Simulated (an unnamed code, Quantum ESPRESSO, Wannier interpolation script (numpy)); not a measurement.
# 1 ML Ni on Ir(111), fcc site, 1 substrate layers: anomalous Hall and Nernst conductivities from Wannier functions

How large a transverse current does the Berry curvature of 1 ML Ni on Ir(111), fcc site, 1 substrate layers drive, and how does it follow the filling?

Main program and level: unnamed code; PBE, plane waves, spinors with spin–orbit coupling; Wannier interpolation.

## Step 1: The structure

The cell holds 2 atoms: 1 Ir and 1 Ni. Cell: a = 2.709 Å, b = 2.709 Å, c = 16.070 Å, α = 90.0°, β = 90.0°, γ = 120.0°. pseudomorphic film on a typed substrate lattice, hard-sphere layer spacings, unrelaxed, 14 A of vacuum. Vacuum lies along c.

 

## Step 2: SCF on spinors

Without spin–orbit coupling the anomalous Hall conductivity of a collinear magnet vanishes, so the run uses two-component states. It also sets the energy scale for the windows of the Wannier step. With the coupling on, the direction of the moments lowers the symmetry and decides which components may be finite. A path through the zone is solved too, as a test for the model.

Starting order: parallel moments, majority spin along (0.00, 0.00, 1.00).

input.yaml

```yaml
crystal:
  lattice:
    - [2.709068, 0.0, 0.0]
    - [-1.354534, 2.346121, 0.0]
    - [0.0, 0.0, 16.070086]
  atoms:
    - { symbol: Ir, position: [0.0, 0.0, 0.435592] }
    - { symbol: Ni, position: [0.666667, 0.333333, 0.564408], spin: 1.0, spin_axis: [0.0, 0.0, 1.0] }
kpoints:
  mp_grid: { grid: [9, 9, 1] }
  band_path:
    path:
      - [0.0, 0.0, 0.0]
      - [0.5000000566, -7.55e-08, 0.0]
      - [0.3333333711, 0.3333332201, 0.0]
      - [0.0, 0.0, 0.0]
    npoints: 15
scf:
  occupations: { method: fermi_dirac, width: 0.05 }
  n_extra_bands: 19
  max_iter: 120
hamiltonian:
  xc: pbe
  pseudopotentials: { kind: nc_fr }
magnetization:
  noncollinear: true
  spin_orbit: true
basis:
  ecutwfc: 1070.0
output:
  write_bands: true
  eigenvalues: true
checkpoint:
  write: ck
```

Run with:

```console
$ dft run input.yaml --threads 2 --pin off --max-ram 6144MiB --backend cpu --events-out ev --progress --plain --runs-dir out
```

Numbers of over 12 decimals in the logs are rounded to 6 here.

What it wrote:

```text
Warning: the atoms were moved onto the symmetric positions of the space group found under crystal.symmetry.tolerance 1.0e-5 (fractional; no operation is sought that the atoms, as they stand in a round, miss by more than twice it, and no atom is moved by as much as it), and the run uses the moved positions. Before a round's move an operation carried an atom to 1.35e-6 Å from where it should land, the largest such dist [...]
Warning: basis.ecutwfc = 1070 eV is below the records' recommended 1333.357926 eV, and the density's cutoff is lower with it unless basis.ecutrho_ratio is high enough to keep the records' density cutoff: compare with a run at a higher cutoff
scf.n_extra_bands = 19 over 35 filled bands (N_el = 35.0): the run solves 54 bands
Engine: dft, aarch64-unknown-linux-gnu
Pseudopotentials: kind: nc_fr
Pseudopotential: Ir, nc_fr, valence charge 17, recommended cutoff 925.187132 eV (normal), Ir.nc_fr.paw (PseudoDojo's, or run here from an input of PseudoDojo's: the run reads no file of this project's for it)
Pseudopotential: Ni, nc_fr, valence charge 18, recommended cutoff 1333.357926 eV (normal), Ni.nc_fr.paw (PseudoDojo's, or run here from an input of PseudoDojo's: the run reads no file of this project's for it)
Functional definition: PBE
  parameter kappa = 0.804
  parameter beta = 0.066725
  exchange = pbe_x(kappa = kappa, mu = beta*pi^2/3)
  correlation = pbe_c(beta = beta)
Crystal: 2 atoms, lattice volume = 102.138 Å³
Basis set: ecut = 1070 eV, 8119 PW (Γ)
Bands: 54, of which v1, the nominal top of the filled ones, is band 35 counted from 1 (34 counted from 0)
Symmetry: 3 space group operations + 3 with time reversal
Magnetic group: BNS 156.51 (UNI 1281), of the structure as read, at distance tolerance 4.7e-5 Å
k-points: 19 of 81 (time reversal used)
Projection manifold: j_resolved (fully-relativistic pseudo-atomic orbitals)
Non-local potential: Ir, projectors of the file, l = 0: 2, l = 1: 4, l = 2: 4, l = 3: 4
Non-local potential: Ni, projectors of the file, l = 0: 2, l = 1: 4, l = 2: 4
Initial density: superposition of atomic densities (neutral atoms: chi_scale 0, normalization atom)
Starting moments: Σ|m| = 1 μB on 1 of 2 sites
Initial wavefunctions: pseudopotential atomic-orbital guess
Functional: x = pbe(κ = 0.804, μ = 0.219515), c = pbe(β = 0.066725)
SCF iter   1: F=—  HF=-7703.972243 eV  |F-HF|=—  |Δ(HF+E_count)|=         —  Δρ=1.06e-1  dr2=2.11e1  dr2_m=1.04e0  ethr=3.10e-3  |M|=2.74e-1 ∫|m|=3.10e-1 μB  |m|>n=1.3e-1 m-floor=1.3e-1 τ_xc=0.0e0 mc-row=1.3e-1  β_m=0.30  ⟨swp⟩=13.0  Hψ=7914  notcnv=0  defer=106
preconditioner: auto → none  [metal: Δε(μ)=0.050 eV  Ē_g=10.908 eV  σ=0.050 eV  W_gap=0.24  n_scr=10 (ndim 8)  ℏωp=16.0 eV  f_vac=0.632  D(μ)=3.51/eV (n_scr^D=12)  sad-step TF]
SCF iter   2: F=—  HF=-7703.568812 eV  |F-HF|=—  |Δ(HF+E_count)|=   4.03e-1  Δρ=1.16e-1  dr2=2.56e1  dr2_m=8.78e-1  ethr=3.10e-3  |M|=1.65e0 ∫|m|=1.67e0 μB  |m|>n=7.7e-2 m-floor=7.7e-2 τ_xc=2.9e-4 mc-row=7.7e-2 uncertified=7  β_m=1.00  ⟨swp⟩=3.5  Hψ=2125  notcnv=0  defer=214
SCF iter   3: F=—  HF=-7702.549378 eV  |F-HF|=—  |Δ(HF+E_count)|=    1.02e0  Δρ=5.00e-2  dr2=3.38e0  dr2_m=5.87e-1  ethr=3.10e-3  |M|=1.02e0 ∫|m|=1.13e0 μB  |m|>n=8.6e-2 m-floor=8.6e-2 τ_xc=1.3e-3 mc-row=8.6e-2 uncertified=27  β_m=0.30  ⟨swp⟩=3.9  Hψ=2171  notcnv=0  defer=182
SCF iter   4: F=—  HF=-7702.554197 eV  |F-HF|=—  |Δ(HF+E_count)|=   4.82e-3  Δρ=3.26e-2  dr2=3.92e0  dr2_m=2.87e-2  ethr=3.10e-3  |M|=1.58e0 ∫|m|=1.68e0 μB  |m|>n=7.0e-2 m-floor=7.3e-2 τ_xc=1.9e-3 mc-row=7.3e-2 uncertified=89  β_m=1.00  ⟨swp⟩=2.4  Hψ=1276  notcnv=0  defer=180
SCF iter   5: F=—  HF=-7702.468793 eV  |F-HF|=—  |Δ(HF+E_count)|=   8.54e-2  Δρ=3.43e-2  dr2=9.36e-1  dr2_m=2.76e-1  ethr=3.10e-3  |M|=1.14e0 ∫|m|=1.29e0 μB  |m|>n=6.2e-2 m-floor=6.2e-2 τ_xc=2.7e-3 mc-row=6.2e-2 uncertified=13  β_m=0.30  ⟨swp⟩=2.4  Hψ=1132  notcnv=0  defer=180
SCF iter   6: F=—  HF=-7702.455470 eV  |F-HF|=—  |Δ(HF+E_count)|=   1.33e-2  Δρ=1.21e-2  dr2=1.76e-2  dr2_m=3.42e-2  ethr=2.67e-3  |M|=1.30e0 ∫|m|=1.44e0 μB  |m|>n=4.2e-3 m-floor=4.4e-3 τ_xc=3.2e-3 mc-row=4.4e-3 uncertified=5334  β_m=1.00  ⟨swp⟩=2.1  Hψ=1174  notcnv=0  defer=184
SCF iter   7: F=—  HF=-7702.468456 eV  |F-HF|=—  |Δ(HF+E_count)|=   1.30e-2  Δρ=1.19e-2  dr2=1.31e-1  dr2_m=3.31e-2  ethr=5.03e-5  |M|=1.16e0 ∫|m|=1.30e0 μB  |m|>n=1.3e-3 m-floor=1.3e-3 τ_xc=3.4e-3 mc-row=1.3e-3 uncertified=1395  β_m=0.30  ⟨swp⟩=3.0  Hψ=1608  notcnv=0  defer=192
SCF iter   8: F=—  HF=-7702.466462 eV  |F-HF|=—  |Δ(HF+E_count)|=   1.99e-3  Δρ=3.34e-3  dr2=6.88e-3  dr2_m=2.68e-3  ethr=5.03e-5  |M|=1.23e0 ∫|m|=1.36e0 μB  |m|>n=0.0e0 m-floor=6.2e-6 τ_xc=3.8e-3 mc-row=6.2e-6 uncertified=18952  β_m=1.00  ⟨swp⟩=2.3  Hψ=1014  notcnv=0  defer=192
SCF iter   9: F=—  HF=-7702.467424 eV  |F-HF|=—  |Δ(HF+E_count)|=   9.62e-4  Δρ=3.59e-3  dr2=4.59e-3  dr2_m=3.07e-3  ethr=1.97e-5  |M|=1.19e0 ∫|m|=1.32e0 μB  |m|>n=0.0e0 m-floor=0.0e0 τ_xc=1.1e-2 mc-row=0.0e0 uncertified=5303  β_m=0.30  ⟨swp⟩=1.6  Hψ=935  notcnv=0  defer=192
SCF iter  10: F=—  HF=-7702.467552 eV  |F-HF|=—  |Δ(HF+E_count)|=   1.28e-4  Δρ=2.08e-3  dr2=3.37e-5  dr2_m=1.05e-3  ethr=1.31e-5  |M|=1.20e0 ∫|m|=1.32e0 μB  |m|>n=0.0e0 m-floor=0.0e0 τ_xc=4.2e-3 mc-row=0.0e0 uncertified=11328  β_m=1.00  ⟨swp⟩=1.5  Hψ=1012  notcnv=0  defer=192
[...]
spin-set hold released at iteration 16 (site moments' squared step at or under half its running peak, from the soft ceiling on): the magnetisation degrees of freedom join the quasi-Newton model from the next iteration; the mixer history was flushed
SCF iter  17: F=—  HF=-7702.468396 eV  |F-HF|=—  |Δ(HF+E_count)|=   9.64e-5  Δρ=1.08e-3  dr2=3.58e-3  dr2_m=8.53e-5  ethr=9.63e-8  |M|=1.18e0 ∫|m|=1.30e0 μB  |m|>n=0.0e0 m-floor=0.0e0 τ_xc=5.4e-3 mc-row=0.0e0 uncertified=9214  β_m=0.17  ⟨swp⟩=2.7  Hψ=1250  notcnv=0  defer=192  recentre
SCF iter  18: F=—  HF=-7702.468305 eV  |F-HF|=—  |Δ(HF+E_count)|=   9.10e-5  Δρ=4.20e-4  dr2=1.74e-4  dr2_m=4.41e-5  ethr=9.63e-8  |M|=1.17e0 ∫|m|=1.29e0 μB  |m|>n=0.0e0 m-floor=0.0e0 τ_xc=5.4e-3 mc-row=0.0e0 uncertified=10386  β_m=0.07  ⟨swp⟩=2.8  Hψ=1346  notcnv=0  defer=192
SCF iter  19: F=—  HF=-7702.468305 eV  |F-HF|=—  |Δ(HF+E_count)|=   1.20e-9  Δρ=1.80e-4  dr2=2.88e-7  dr2_m=8.76e-6  ethr=9.63e-8  |M|=1.17e0 ∫|m|=1.29e0 μB  |m|>n=0.0e0 m-floor=0.0e0 τ_xc=5.6e-3 mc-row=0.0e0 uncertified=1955  β_m=0.05  ⟨swp⟩=1.6  Hψ=887  notcnv=0  defer=192
SCF iter  20: F=—  HF=-7702.468309 eV  |F-HF|=—  |Δ(HF+E_count)|=   3.21e-6  Δρ=1.14e-4  dr2=6.02e-7  dr2_m=3.25e-6  ethr=8.23e-10  |M|=1.16e0 ∫|m|=1.29e0 μB  |m|>n=0.0e0 m-floor=0.0e0 τ_xc=5.7e-3 mc-row=0.0e0 uncertified=1289  β_m=0.21  ⟨swp⟩=3.1  Hψ=1943  notcnv=0  defer=192
SCF iter  21: F=—  HF=-7702.468310 eV  |F-HF|=—  |Δ(HF+E_count)|=   1.64e-6  Δρ=6.01e-5  dr2=3.98e-7  dr2_m=6.52e-7  ethr=8.23e-10  |M|=1.16e0 ∫|m|=1.28e0 μB  |m|>n=0.0e0 m-floor=0.0e0 τ_xc=5.8e-3 mc-row=0.0e0 uncertified=10232  β_m=0.31  ⟨swp⟩=3.1  Hψ=1913  notcnv=0  defer=192
SCF iter  22: F=—  HF=-7702.468310 eV  |F-HF|=—  |Δ(HF+E_count)|=   1.70e-7  Δρ=2.09e-5  dr2=8.62e-8  dr2_m=1.73e-7  ethr=2.86e-10  |M|=1.16e0 ∫|m|=1.29e0 μB  |m|>n=0.0e0 m-floor=0.0e0 τ_xc=5.9e-3 mc-row=0.0e0 uncertified=1347  β_m=0.38  ⟨swp⟩=15.2  Hψ=6404  notcnv=0
SCF iter  23: F=—  HF=-7702.468311 eV  |F-HF|=—  |Δ(HF+E_count)|=   9.28e-8  Δρ=1.36e-5  dr2=4.74e-8  dr2_m=5.74e-8  ethr=2.46e-10  |M|=1.16e0 ∫|m|=1.28e0 μB  |m|>n=0.0e0 m-floor=0.0e0 τ_xc=5.6e-3 mc-row=0.0e0 uncertified=44  β_m=0.38  ⟨swp⟩=5.8  Hψ=3023  notcnv=0
SCF iter  24: F=—  HF=-7702.468311 eV  |F-HF|=—  |Δ(HF+E_count)|=   4.06e-8  Δρ=6.95e-6  dr2=9.13e-9  dr2_m=9.76e-9  ethr=1.36e-10  |M|=1.16e0 ∫|m|=1.28e0 μB  |m|>n=0.0e0 m-floor=0.0e0 τ_xc=5.8e-3 mc-row=0.0e0 uncertified=238  β_m=0.65  ⟨swp⟩=5.8  Hψ=3145  notcnv=0
SCF iter  25: F=—  HF=-7702.468311 eV  |F-HF|=—  |Δ(HF+E_count)|=   8.04e-9  Δρ=4.42e-6  dr2=2.64e-8  dr2_m=4.19e-9  ethr=2.61e-11  |M|=1.16e0 ∫|m|=1.28e0 μB  |m|>n=0.0e0 m-floor=0.0e0 τ_xc=5.9e-3 mc-row=0.0e0 uncertified=44  β_m=0.72  ⟨swp⟩=5.1  Hψ=3112  notcnv=0
SCF iter  26: F=-7702.468311 eV  HF=-7702.468311 eV  |F-HF|=1.76e-8  |Δ(HF+E_count)|=   3.78e-9  Δρ=3.08e-6  dr2=1.94e-8  dr2_m=3.15e-10  ethr=2.61e-11  |M|=1.16e0 ∫|m|=1.28e0 μB  |m|>n=0.0e0 m-floor=0.0e0 τ_xc=5.7e-3 mc-row=0.0e0 uncertified=34  ⟨swp⟩=4.9  Hψ=2737  notcnv=0
SCF 1 converged in 26 iterations: F = -7702.468311 eV  dr2 = 1.94e-8
NSCF: frozen V_eff on 46 k-points
SCF converged after 26 iterations
Magnetization: |M| = 1.1614 μB,  M = (+0.0000, -0.0000, +1.1614) μB
Absolute magnetization: 1.2845 μB (∫|m|)
  site 0: m = (+0.0000, -0.0000, +0.3314) μB, |m| = 0.3314 μB  (R = 1.07 Å)
  site 1: m = (+0.0000, +0.0000, +0.8401) μB, |m| = 0.8401 μB  (R = 1.07 Å)
Free energy (F): -7702.468311 eV
Harris-Foulkes:  -7702.468311 eV  (|F-HF|=1.76e-8)
Internal energy: -7702.436350 eV  (E = F + TS)
E sigma→0 (E₀):  -7702.452330 eV
Entropy (-TS):   -0.031961 eV (-15.980 meV/atom)
Fermi energy:    1.708364 eV
--- Per-component energies (eV) ---
  E_band       = -1056.507298
  E_kinetic    = 3026.107962
  E_local      = -32704.928208  (includes V_loc(G=0)·N_el)
  E_nonlocal   = -568.664604
  E_hartree    = 15107.227588
  E_xc         = -1176.048485
  E_vxc        = -1023.467468  (∫ρ·V_xc dr)
  E_ewald      = 8613.869397
  E_smearing   = -0.031961  (= −TS)
  E_closure    = -0.000000  (closes the sum)
  Σ components = -7702.468311   (vs F -7702.468311, Δ=0.00e0)
--- Band table (eV; the first three rows and the last of 19) ---
  k-point 0: bands = [... 31 lower, 0.5410, 0.5965, 0.6729, 1.2137, 1.2786, 1.7234, 2.2021, 2.2137, ... 15 higher]
  k-point 1: bands = [... 31 lower, 0.5485, 0.6195, 0.7315, 1.1699, 1.2123, 1.3227, 1.6912, 1.9579, ... 15 higher]
  k-point 2: bands = [... 31 lower, 0.5295, 0.6833, 0.9026, 1.0616, 1.2784, 1.6932, 1.9570, 2.2910, ... 15 higher]
  k-point 18: bands = [... 31 lower, 0.8302, 1.4116, 1.4432, 1.6864, 2.1312, 6.4479, 6.6485, 7.3178, ... 15 higher]
```

Wall time 2.7 min (2 threads of Arm Neoverse V2, shared host); peak memory 1.3 GiB; 5.4 min of CPU time.

In the SCF lines HF is the Harris–Foulkes energy and dr2 the Hartree energy of the density residual, in eV; the loop may stop once dr2 is under the threshold and the program's other checks hold. Hψ counts applications of the Hamiltonian.

This step gave:

| Item | Value |
| --- | --- |
| Fermi energy | 1.708 eV |
| magnetization | 1.161 μB |

Spin moment about the atom, smooth weight 0.5 Å wide by atom:

```csv
atom,x (μB),y (μB),z (μB),size
Ir1,0.000,0.000,0.297,0.297
Ni2,0.000,0.000,0.806,0.806
```

The run ends ferromagnetic, in the typed pattern.

The cutoff lies under the one recommended for these potentials, to save time; total energies need not be converged at it.

## Step 3: The Wannier set

The dense sums are done on a tight-binding model made from this coarse mesh. The frozen window covers the Fermi energy, where the model has to be best; the outer window reaches high to give the trial orbitals states to project on.

Trial orbitals: Ir 6s, Ir 6p, Ir 5d, Ni 4s, Ni 4p and Ni 3d (36 spinor functions). The windows are counted from the Fermi energy of the run before: outer to 38.0 eV above it, frozen to 3.0 eV.

input.yaml, the sections that differ from step 2:

```yaml
kpoints:
  mp_grid: { grid: [9, 9, 1] }
checkpoint:
  read: ck
  post_process_only: true
output:
  wannier:
    kmesh: [6, 6, 1]
    projections:
      - { species: Ir, l: s, shell: 6 }
      - { species: Ir, l: p, shell: 6 }
      - { species: Ir, l: d, shell: 5 }
      - { species: Ni, l: s, shell: 4 }
      - { species: Ni, l: p, shell: 4 }
      - { species: Ni, l: d, shell: 3 }
    seedname: w
    disentanglement:
      window: [-6.84, 39.71]
      frozen_window: [-6.84, 4.71]
      conv_tol: 1.0e-07
      mix: 1.0
    minimise: true
    conv_tol: 1.0e-05
    max_iter: 1500
    write_tb: true
    ahc: { kmesh: [18, 18, 1], sigma_tolerance_s_per_cm: 50.0 }
# crystal, scf, hamiltonian, magnetization, basis: as in step 2
```

What it wrote:

```text
[...]
Ir: the file doesn't list 6p, so it is added from the neutral free atom
Ni: the file doesn't list 4p, so it is added from the neutral free atom
[...]
Crystal: 2 atoms, lattice volume = 102.138 Å³
Basis set: ecut = 1070 eV, 8119 PW (Γ)
Bands: 54, of which v1, the nominal top of the filled ones, is band 35 counted from 1 (34 counted from 0)
Symmetry: 3 space group operations + 3 with time reversal
[...]
k-points: 19 of 81 (time reversal used)
Projection manifold: j_resolved (fully-relativistic pseudo-atomic orbitals)
[...]
Stability of the state it starts from, as read at its close in the noncollinear treatment: not read negative (Ritz values of 1 − χ₀K, real part plus size of imaginary part, from 0.36 to 0.45, by its mixing steps under the symmetry group of the SCF that read it)
Starting moments: Σ|m| = 1 μB on 1 of 2 sites; this step starts from the density that it was given
[...]
NSCF: frozen V_eff on 19 k-points
SCF 1: post-processed at a frozen density
[...]
the Wannier pass solved 12 of the 36 points of its mesh, and has the states at the others by symmetry: states obtained by the crystal's operations at points that were solved too leave a residual of 2.95e-13 eV (read by the count's bands and the next), within 1.11e-5 eV
[...]
post-processed at a frozen density (a non-self-consistent diagonalisation pass)
Frozen density: held to its close (this run's Kohn–Sham map moves it by 1.022 times the closing residual that it is held to, a close tighter than 2.5e-8 e/Å³ being held as that figure; up to 4 times is held)
Magnetization: |M| = 1.1614 μB,  M = (+0.0000, -0.0000, +1.1614) μB
Absolute magnetization: 1.2845 μB (∫|m|)
  site 0: m = (+0.0000, -0.0000, +0.3314) μB, |m| = 0.3314 μB  (R = 1.07 Å)
  site 1: m = (+0.0000, +0.0000, +0.8401) μB, |m| = 0.8401 μB  (R = 1.07 Å)
Free energy (F): -7702.468311 eV
[...]
Internal energy: -7702.436350 eV  (E = F + TS)
E sigma→0 (E₀):  -7702.452330 eV
Entropy (-TS):   -0.031961 eV (-15.980 meV/atom)
Fermi energy:    1.708364 eV
[...]
--- Band table (eV; the first three rows and the last of 19) ---
  k-point 0: bands = [... 31 lower, 0.5410, 0.5965, 0.6729, 1.2137, 1.2786, 1.7234, 2.2021, 2.2137, ... 15 higher]
  k-point 1: bands = [... 31 lower, 0.5485, 0.6195, 0.7315, 1.1699, 1.2123, 1.3227, 1.6912, 1.9579, ... 15 higher]
  k-point 2: bands = [... 31 lower, 0.5295, 0.6833, 0.9026, 1.0616, 1.2784, 1.6932, 1.9570, 2.2910, ... 15 higher]
  k-point 18: bands = [... 31 lower, 0.8302, 1.4116, 1.4432, 1.6864, 2.1312, 6.4479, 6.6485, 7.3178, ... 15 higher]
Wannier search: line search 1 of at most 1500: gauge-dependent spread (as the search counts it) 21.6956648 Å², largest recent change 2.0e1 Å² and fall left 2.0e0 Å² against conv_tol 1.0e-5 Å², 0 stops escaped
WARN: <dir> 30 periodic images of 30 elements of H(R) lie 4.88e-4 to 1.95e-3 Å beyond their element's nearest image, near the 9.77e-4 Å window within which an element is shared among its images; whether they share it moves the interpolated H(k) by 5.3e-3 eV (Frobenius norm, root mean square over the Brillouin zone); at the model's own mesh points H(k) does not change
WARN: <dir> no σ is stated at 1 of the 1 levels, the first of them 1.709705 eV: `reason` in the file says why, and [fermi.scan] is what the scan of the model gave there
```

Elapsed: 11 min, on 2 threads; peak memory 2.7 GiB.

Read from the output:

* gauge-invariant spread: 27.55 Å²
* total spread: 31.99 Å²
* line searches of the spread: 84
* subspace iterations: 5357
* mean miss of frozen states between mesh points: 0.01394 eV

w.ahc.toml

```text
mesh = [18, 18, 1]
sigma_tolerance_s_per_cm = 50.0
# the errors of sigma are of its sum over the zone: they say nothing of the Wannier model that is summed
dis_n_iter = 5357
dis_converged = true
minimise_n_iter = 84
minimise_converged = true
minimise_end = "settled"
b_vectors_match_mmn = true
fermi_source = "both-meshes"

[[fermi]]
fermi_ev = 1.7097
sigma_source = "none"
reason = "output.wannier.kmesh gives the states that the Wannier functions span the Chern numbers [0, 0, -1] together, which a finer mesh need not, so no gauge on it is smooth"

[fermi.scan]
fermi_ev = 1.7097
bz_sum = "stratified"
sigma_s_per_cm = [1.6107, -0.5669, -153.6489]
sigma_error_s_per_cm = [2.4151, 1.9629, 38.3348]
stratified_sigma_s_per_cm = [1.6107, -0.5669, -153.6489]
stratified_standard_error_s_per_cm = [2.4151, 1.9629, 38.3348]
near_crossing_error_s_per_cm = 47.1448
filled_states_min_max = [16, 22]
cells_refined = 14

[fermi.scan.terms_ang2]
omega_bar = [0.0211, -0.0051, 0.1032]
d_a = [-0.0279, 0.0075, -0.0910]
d_d = [0.0000, 0.0000, 0.6324]
```

[end of part 1 of 2]

[Logs and program files are shortened in this print: banners, set-up blocks, solver, clock and traceback lines can be left out without a mark of their own.]

[Logs are printed without paths, hosts, clocks, repeated set-up lines and the standing remarks that a program may print on its own settings, such as how far it seeks lower states.]

[Hosts, paths, dates, database ids (printed as entryN), source tags and the programs' standing remarks are cut or masked in the printed files.]

[Where a cell is said to come from a database of computed structures, the database is the Materials Project.]

[Lattice constants of own cells that a recipe calls measured were typed without a cited source.]

[This study's Quantum ESPRESSO runs used version 7.5.]
